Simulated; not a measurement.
# 1T-NiO2 monolayer in a perpendicular field, part 2 of 2

Wanted: the out-of-plane response of the 1T-NiO2 monolayer. A positive field points along +c.

Plane-wave DFT, PBE-D3(BJ), built-in PAW.

So far. Step 2 (Relaxing the slab): The lattice constant a goes from 2.590 to 2.810 Å.

## Step 3: Single point, field 0

A sawtooth potential applies the field, turning back in the middle of the vacuum. With the dipole correction the typed value is the field outside the slab. The induced dipole is small, so the SCF threshold is tight.

The cell differs from the one that the last finished run ended in (c 34.990 → 19.892 Å).

input.yaml reads:

```yaml
crystal:
  lattice:
    - [2.8104628718, 0.0, 0.0]
    - [-1.4052314359, 2.4339322434, 0.0]
    - [0.0, 0.0, 19.8920497574]
  atoms:
    - { symbol: O, position: [0.6666666667, 0.3333333333, 0.4524420615] }
    - { symbol: Ni, position: [0.0, 0.0, 0.5] }
    - { symbol: O, position: [0.3333333333, 0.6666666667, 0.5475579385] }
kpoints:
  mp_grid: { grid: [18, 18, 1] }
  band_path:
    path: [[0, 0, 0], [0.5, 0, 0], [0.33333333, 0.33333333, 0], [0, 0, 0]]
    npoints: 16
hamiltonian:
  xc: pbe
  dispersion: d3bj
scf:
  occupations: { method: fermi_dirac, width: 0.02585 }
  convergence: { dr2_threshold: 1.0e-10 }
efield:
  axis: 3
  dipole_correction: true
  ramp_position: 0.97
  ramp_width: 0.06
  amplitude: 0
output:
  dos: { projected: true, e_range: [-6, 5] }
  write_potential: true
  write_density: true
  volumetric_format: npy
  elf: true
```

The run is started by

```sh
dft run input.yaml --threads 2 --pin off --max-ram 3072MiB --backend cpu --events-out ev --progress --plain --runs-dir out
```

Numbers of over 12 decimals in the logs are rounded to 6 here.

What it wrote:

```text
[...]
Crystal: 3 atoms, lattice volume = 136.071 Å³
Basis set: ecut = 420 eV, 2707 PW (Γ)
Bands: 19, of which v1, the nominal top of the filled ones, is band 15 counted from 1 (14 counted from 0)
Symmetry: 6 space group operations
k-points: 37 of 324 (time reversal used)
[...]
SCF iter   1: F=—  HF=-6972.076609 eV  |F-HF|=—  |Δ(HF+E_count)|=         —  Δρ=5.71e-3  dr2=2.43e-2  ethr=1.77e-3  p=0.000 e·Å  D=9.95e-14 V/Å  ΔV_dip=-0.00 eV  dr2_dipole=4.06e-9  V_vac-E_F(+/−)=7.21/7.21 eV  ⟨swp⟩=8.3  Hψ=4116  notcnv=0
efield: sawtooth ramp at fractional position 0.9700 (set: `efield.ramp_position`, or a place that a band, a saddle search or an elastic batch's reference lends), width 0.0600; the density the first Hamiltonian is built on has a dipole p = 0.000 e·Å; the dipole correction subtracts the counter field D = 9.95e-14 V/Å, which shifts the + side's vacuum level by -0.00 eV against the − side's; the planar-averaged density in the ramp window peaks in size at 2.0e-5 e/Å³
[...]
SCF iter   2: F=—  HF=-6972.095584 eV  |F-HF|=—  |Δ(HF+E_count)|=   1.90e-2  Δρ=1.43e-2  dr2=2.17e-1  ethr=8.10e-5  p=0.000 e·Å  D=5.20e-5 V/Å  ΔV_dip=-0.00 eV  dr2_dipole=1.66e-7  V_vac-E_F(+/−)=7.58/7.58 eV  ⟨swp⟩=4.4  Hψ=2202  notcnv=0
[...]
SCF iter  12: F=-6972.073140 eV  HF=-6972.073140 eV  |F-HF|=2.55e-11  |Δ(HF+E_count)|=  1.62e-10  Δρ=4.57e-8  dr2=2.03e-12  ethr=1.00e-12  p=0.000 e·Å  D=4.36e-8 V/Å  ΔV_dip=-0.00 eV  dr2_dipole=8.68e-15  V_vac-E_F(+/−)=7.44/7.44 eV  ⟨swp⟩=4.8  Hψ=2299  notcnv=0
SCF 1 converged in 12 iterations: F = -6972.073140 eV  dr2 = 2.03e-12
[...]
NSCF: frozen V_eff on 49 k-points
efield: sawtooth ramp at fractional position 0.9700 (kept from the solve that this one continues, or follows in the run), width 0.0600; the density the first Hamiltonian is built on has a dipole p = 0.000 e·Å; the dipole correction subtracts the counter field D = 4.36e-8 V/Å, which shifts the + side's vacuum level by -0.00 eV against the − side's; the planar-averaged density in the ramp window peaks in size at 1.9e-5 e/Å³
[...]
SCF converged after 12 iterations
Free energy (F): -6972.073140 eV
[...]
Internal energy: -6972.073140 eV  (E = F + TS)
E sigma→0 (E₀):  -6972.073140 eV
Fermi energy:    -3.940222 eV
Dipole field:    D = 0.000000 V/Å  (p = 0.000000 e·Å, saw-weighted, corrected)
Work function:   Φ+ = 7.4441 eV   Φ− = 7.4441 eV
Levels:          The Fermi level and band energies are counted from a zero that moves with the ramp; work functions are not
[...]
--- Band table (eV; the first three rows and the last of 37) ---
  k-point 0: bands = [... 11 lower, -5.8056, -5.4996, -5.4996, -4.6951, -2.1927, -2.1927, 2.6766, 3.1820]
  k-point 1: bands = [... 11 lower, -5.7312, -5.5780, -5.4318, -4.6560, -2.2983, -2.2169, 2.7799, 3.2567]
  k-point 2: bands = [... 11 lower, -5.7319, -5.5223, -5.3010, -4.6093, -2.5815, -2.2788, 3.0732, 3.4786]
  k-point 36: bands = [... 11 lower, -7.2090, -6.2208, -5.2144, -5.2144, -2.9376, -2.9376, 9.8764, 9.8893]
```

It took 12 s on 2 threads of Arm Neoverse V1, shared host; peak memory 0.4 GiB.

In the SCF lines HF is the Harris–Foulkes energy and dr2 the Hartree energy of the density residual, in eV; the loop may stop once dr2 is under the threshold and the program's other checks hold. Hψ counts applications of the Hamiltonian.

This step gave:

```
gap on the k-mesh                  : 1.316 eV
dipole along the normal            : 1.47e-7 e·Å
gap along the path                 : 1.316 eV
smallest direct gap along the path : 1.517 eV
ionisation energy, upper face      : 8.110 eV
electron affinity, upper face      : 6.794 eV
gap, the smaller of path and mesh  : 1.316 eV
```

Running mean over a fixed 2.5 Å (it still follows the layers) of the planar mean; the ramp of the sawtooth is left out. Table of electron's electrostatic potential energy less the Fermi level by z:

```csv
z (Å),electron's electrostatic potential energy less the Fermi level (eV)
3.0,7.44
3.5,7.44
4.0,7.44
4.5,7.44
5.0,7.44
5.5,7.44
6.0,7.44
6.5,7.41
7.0,7.25
7.5,6.07
8.0,3.17
8.5,-0.914
9.0,-5.58
9.5,-9.24
10.0,-10.7
10.5,-8.58
11.0,-4.61
11.5,0.0615
12.0,3.89
12.5,6.49
13.0,7.31
13.5,7.42
14.0,7.44
14.5,7.44
15.0,7.44
15.5,7.44
16.0,7.44
16.5,7.44
17.0,7.44
```

The density of states has structure finer than the step of the table below, so its rows give means over 0.2 eV, whole bins alone (the curve runs from -6 to 2.63 eV). Peaks (eV: height): -4.18: 9.34, -1.97: 9.71, -1.40: 6.04, -0.90: 6.32, 1.00: 14.0, 1.06: 10.1, 1.53: 6.09.

The density of states by energy, zero at the Fermi level of the run, which the smearing sets inside the gap; means over each step:

energy (eV), density of states (states/eV a cell) and a bar:
```
     -5.8        3.4 ##############
     -5.6        4.3 ##################
     -5.4        2.7 ###########
     -5.2        3.4 ##############
     -5.0        3.1 #############
     -4.8        1.3 #####
     -4.6        0.5 ##
     -4.4        2.0 ########
     -4.2        6.1 ##########################
     -4.0        3.5 ###############
     -3.8        2.2 #########
     -3.6        2.1 #########
     -3.4        2.0 ########
     -3.2        1.2 #####
     -3.0        1.1 #####
     -2.8        1.3 #####
     -2.6        1.3 ######
     -2.4        1.9 ########
     -2.2        3.4 ##############
     -2.0        6.9 #############################
     -1.8        3.9 #################
     -1.6        4.4 ###################
     -1.4        5.1 #####################
     -1.2        4.8 ####################
     -1.0        4.1 #################
     -0.8        2.1 #########
     -0.6        0.8 ###
     -0.4        0.0 
     -0.2        0.0 
      0.0        0.0 
      0.2        0.0 
      0.4        0.0 
      0.6        0.5 ##
      0.8        3.1 #############
      1.0        7.1 ##############################
      1.2        2.8 ############
      1.4        3.2 ##############
      1.6        3.4 ##############
      1.8        0.2 #
      2.0        0.0
```

Projected DOS per atom over height of the atomic layer and energy from the Fermi level. Layers: O Ni O from below.

Ten even steps from '_' (0.00 states/eV) to '@' (3.57 states/eV), each cell a mean:
```
______
______
..::..
::--::
--++--
______
______
______
__::__
--**--
--++--
::@@::
..==..
......
__..__
..::..
::--::
--==--
______
::::::
::--::
::==::
```
Columns: height of the atomic layer (Å) from 9 to 10.9; rows upwards: energy from the Fermi level (eV) from -5.96 to 2.59.

Electronic bands along the path, in eV, zero at the Fermi level of the run, which the smearing sets inside the gap:

```csv
point,band 12,band 13,band 14,band 15,band 16,band 17,band 18,band 19
Γ,-1.87,-1.56,-1.56,-0.75,1.75,1.75,6.62,7.12
halfway,-1.96,-1.32,-1.28,-0.88,0.65,1.53,8.37,8.59
M,-2.30,-2.23,-2.13,-1.54,1.10,1.64,11.64,12.24
halfway,-2.79,-2.16,-1.70,-1.22,1.07,1.24,12.50,12.93
K,-3.27,-2.28,-1.27,-1.27,1.00,1.00,13.82,13.83
halfway,-1.96,-1.67,-1.05,-0.91,0.82,1.19,8.92,9.06
Γ,-1.87,-1.56,-1.56,-0.75,1.75,1.75,6.62,7.12
```

ELF in the ca plane at fractional y = 0.000, with atoms of Ni within 0.2 Å of it. It is the smooth field of the valence electrons, not physical close to the nuclei.

Ten even steps from '0' (0.00) to '9' (0.64), each cell a mean:
```
00000000000000000000125874210000000000000000
00000000000000000001222432221000000000000000
00000000000000000125773224775200000000000000
00000000000000000148996227997410000000000000
00000000000000000147985226986310000000000000
00000000000000000013442223443100000000000000
00000000000000000000123653210000000000000000
00000000000000000000136995310000000000000000
```
Columns run along c (16.0 Å, from fractional 0.07 to 0.88 of the cell), rows up along a (2.8 Å). Atoms in or near the plane, at fractional coordinates: Ni at (0.50, 0.00).

Electrostatic potential energy in the ca plane at fractional y = 0.000, with atoms of Ni within 0.2 Å of it. With pseudopotentials it is smooth inside the atoms' cores, unlike the true potential.

Ten even steps from '0' (-45 eV) to '9' (4 eV), each cell a mean:
```
99999999999999999999860001799999999999999999
99999999999999999999974115899999999999999999
99999999999999999999987677899999999999999999
99999999999999999999988888899999999999999999
99999999999999999999988888899999999999999999
99999999999999999999986446899999999999999999
99999999999999999999971002799999999999999999
99999999999999999999860000699999999999999999
```
Columns run along c (16.0 Å, from fractional 0.07 to 0.88 of the cell; values clipped at the 3rd and 97th percentile), rows up along a (2.8 Å). Atoms in or near the plane, at fractional coordinates: Ni at (0.50, 0.00).

Valence density in the ca plane at fractional y = 0.000, with atoms of Ni within 0.2 Å of it. It is the smooth field of the valence electrons, not physical close to the nuclei.

Values in e/Å³, 5 rows by 16 columns, each cell a mean:
```
 0  0  0  0  0  0  0  0 12  2  0  0  0  0  0  0
 0  0  0  0  0  0  0  0  1  0  0  0  0  0  0  0
 0  0  0  0  0  0  0  0  0  1  0  0  0  0  0  0
 0  0  0  0  0  0  0  0  2  1  0  0  0  0  0  0
 0  0  0  0  0  0  0  0 22  3  0  0  0  0  0  0
```
Columns run along c (16.0 Å, from fractional 0.07 to 0.88 of the cell), rows up along a (2.8 Å). Atoms in or near the plane, at fractional coordinates: Ni at (0.50, 0.00).

The gap is 1.32 eV, with the valence edge 8.11 eV and the conduction edge 6.79 eV under the upper vacuum level.

## Step 4: Single point, field 0.1 V/Å

Changes to input.yaml since step 3:

```diff
@@ -25,5 +25,4 @@
   ramp_width: 0.06
-  amplitude: 0
+  amplitude: 0.1
 output:
-  dos: { projected: true, e_range: [-6, 5] }
   write_potential: true
@@ -31,2 +30 @@
   volumetric_format: npy
-  elf: true
```

What it wrote:

```text
[...]
Crystal: 3 atoms, lattice volume = 136.071 Å³
Basis set: ecut = 420 eV, 2707 PW (Γ)
Bands: 19, of which v1, the nominal top of the filled ones, is band 15 counted from 1 (14 counted from 0)
Symmetry: 6 space group operations
k-points: 37 of 324 (time reversal used)
[...]
--- Band table (eV; the first three rows and the last of 37) ---
  k-point 0: bands = [... 11 lower, -5.8059, -5.4999, -5.4999, -4.6953, -2.1930, -2.1930, 2.6006, 3.1685]
  k-point 1: bands = [... 11 lower, -5.7315, -5.5782, -5.4320, -4.6562, -2.2985, -2.2171, 2.6978, 3.2542]
  k-point 2: bands = [... 11 lower, -5.7322, -5.5226, -5.3013, -4.6094, -2.5817, -2.2790, 2.9738, 3.5060]
  k-point 36: bands = [... 11 lower, -7.2092, -6.2210, -5.2172, -5.2121, -2.9382, -2.9374, 9.8186, 9.9372]
[key lines of the parts left out:]
SCF converged after 14 iterations
Free energy (F): -6972.073717 eV
Fermi energy:    -3.940430 eV
Dipole field:    D = 0.015359 V/Å  (p = 0.011550 e·Å, saw-weighted, corrected)
```

Elapsed: 13 s, on 2 threads; peak memory 0.38 GiB; 26 s of CPU time.

The dipole is 0.0115 e·Å, and the gap 1.316 eV.

## Step 5: Single point, field -0.1 V/Å

Changes to input.yaml since step 4:

```diff
@@ -25,3 +25,3 @@
   ramp_width: 0.06
-  amplitude: 0.1
+  amplitude: -0.1
 output:
```

What it wrote:

```text
[...]
Crystal: 3 atoms, lattice volume = 136.071 Å³
Basis set: ecut = 420 eV, 2707 PW (Γ)
Bands: 19, of which v1, the nominal top of the filled ones, is band 15 counted from 1 (14 counted from 0)
Symmetry: 6 space group operations
k-points: 37 of 324 (time reversal used)
[...]
--- Band table (eV; the first three rows and the last of 37) ---
  k-point 0: bands = [... 11 lower, -5.8059, -5.4999, -5.4999, -4.6953, -2.1930, -2.1930, 2.6006, 3.1685]
  k-point 1: bands = [... 11 lower, -5.7315, -5.5782, -5.4320, -4.6562, -2.2985, -2.2171, 2.6978, 3.2542]
  k-point 2: bands = [... 11 lower, -5.7322, -5.5226, -5.3013, -4.6094, -2.5817, -2.2790, 2.9738, 3.5060]
  k-point 36: bands = [... 11 lower, -7.2092, -6.2210, -5.2172, -5.2121, -2.9382, -2.9374, 9.8186, 9.9372]
[key lines of the parts left out:]
SCF converged after 15 iterations
Free energy (F): -6972.073717 eV
Fermi energy:    -3.940431 eV
Dipole field:    D = -0.015358 V/Å  (p = -0.011549 e·Å, saw-weighted, corrected)
```

Elapsed: 13 s, on 2 threads; peak memory 0.38 GiB; 26 s of CPU time.

The dipole is -0.0115 e·Å, and the gap 1.316 eV.

## Step 6: Response, atoms held

This step: plane-wave DFT, PBE-D3(BJ), built-in PAW; response to a field along the normal, atoms held.

The dipoles give the slope, and the difference of two potentials shows where the field is screened.

This step gave:

* equivalent conductor thickness p/(ε₀AE): 3.055 Å
* distance between the outer atoms: 1.892 Å

Table of dipole of the cell by applied field:

```csv
applied field (V/Å),dipole of the cell (e·Å)
-0.1000,-0.0115
0.0000,1.5e-7
0.1000,0.0115
```

Local field over the applied field, running mean. From the potentials at -0.1 and 0.1 V/Å; running mean over 2.5 Å. Table of local field over applied field by z:

z (Å), local field over applied field and a bar from the least value:
```
     4.13      1.000 ##############################
     4.42      1.000 ##############################
     4.72      1.000 ##############################
     5.01      1.000 ##############################
     5.45      0.998 ##############################
     5.75      0.996 ##############################
     6.04      0.992 ##############################
     6.34      0.984 #############################
     6.63      0.968 #############################
     6.93      0.938 ############################
     7.22      0.887 ##########################
     7.51      0.813 ########################
     7.96      0.674 ###################
     8.25      0.566 ###############
     8.55      0.455 ###########
     8.84      0.348 ########
     9.14      0.250 ####
     9.43      0.170 ##
     9.72      0.125 
    10.17      0.125 
    10.46      0.170 ##
    10.76      0.250 ####
    11.05      0.348 ########
    11.35      0.455 ###########
    11.64      0.566 ###############
    11.94      0.674 ###################
    12.38      0.813 ########################
    12.67      0.887 ##########################
    12.97      0.938 ############################
    13.26      0.968 #############################
    13.56      0.984 #############################
    13.85      0.992 ##############################
    14.15      0.996 ##############################
    14.44      0.998 ##############################
    14.88      1.000 ##############################
    15.18      1.000 ##############################
    15.47      1.000 ##############################
    15.77      1.000 ##############################
```

Electrons, planar mean, per unit field. Table of induced electron density by z:

z (Å), induced electron density (e/Å³ per V/Å) and a bar from the least value:
```
     4.13    0.00000 ###############
     4.57    0.00000 ###############
     4.86    0.00000 ###############
     5.30    0.00000 ###############
     5.75    0.00001 ###############
     6.19    0.00004 ###############
     6.48    0.00009 ###############
     6.93    0.00027 ################
     7.37    0.00075 ##################
     7.81    0.00192 #######################
     8.10    0.00315 ############################
     8.55    0.00361 ##############################
     8.99    0.00212 ########################
     9.28    0.00201 #######################
     9.72    0.00016 ################
    10.17   -0.00016 ##############
    10.61   -0.00201 #######
    10.90   -0.00212 ######
    11.35   -0.00361 
    11.79   -0.00315 ##
    12.08   -0.00192 #######
    12.52   -0.00075 ############
    12.97   -0.00027 ##############
    13.41   -0.00009 ###############
    13.70   -0.00004 ###############
    14.15   -0.00001 ###############
    14.59    0.00000 ###############
    15.03    0.00000 ###############
    15.32    0.00000 ###############
    15.77    0.00000 ###############
```

The smaller of the gaps on the path and on the k-mesh, counted as 0 under 0.03 eV. The gap stays at 1.32 eV for applied field from -0.1 to 0.1 V/Å.

By hand: between -0.1 and 0.1 V/Å the dipole changes by 0.02310 e·Å, a slope of 0.1155 e·Å²/V. A perfect conductor of thickness t has p = ε₀AEt, so t = 180.95 × 0.1155 / 6.840 = 3.06 Å (e/ε₀ = 180.95 V·Å, A in Å²).

The induced dipole is that of a conductor 3.06 Å thick.

## Step 7: Summary of results

```json
{
 "gap without field": "1.32 eV",
 "ionisation energy, upper face": "8.11 eV",
 "electron affinity, upper face": "6.79 eV",
 "equivalent conductor thickness, atoms held": "3.06 Å"
}
```

The induced dipole equals that of a perfect conductor 3.06 Å thick, while the outer atoms lie 1.89 Å apart; an out-of-plane ε follows only once a thickness t is chosen, by 1 − 1/ε = 3.06 Å / t. The gap stays within 0.01 eV of 1.32 eV over the fields run, up to 0.1 V/Å in size. Semilocal functionals give gaps that are too small, and excitons are not included. The main runs have no spin polarisation; a magnetic state could lie lower and would change these results.

[Logs are printed without paths, hosts, clocks, repeated set-up lines and the standing remarks that a program may print on its own settings, such as how far it seeks lower states.]

[Hosts, paths, dates, database ids (printed as entryN), source tags and the programs' standing remarks are cut or masked in the printed files.]

[Maps of the electrostatic potential energy from the program leave out the sawtooth potential of an applied field or a dipole correction, so their vacuum need not be flat; planar profiles and work functions include it.]

[The density of states shown here was stored with 400 of the rows of the run's finer table, so its peaks can read low, often by over a quarter, or be missed, and its means over a window can be off by a tenth or more.]
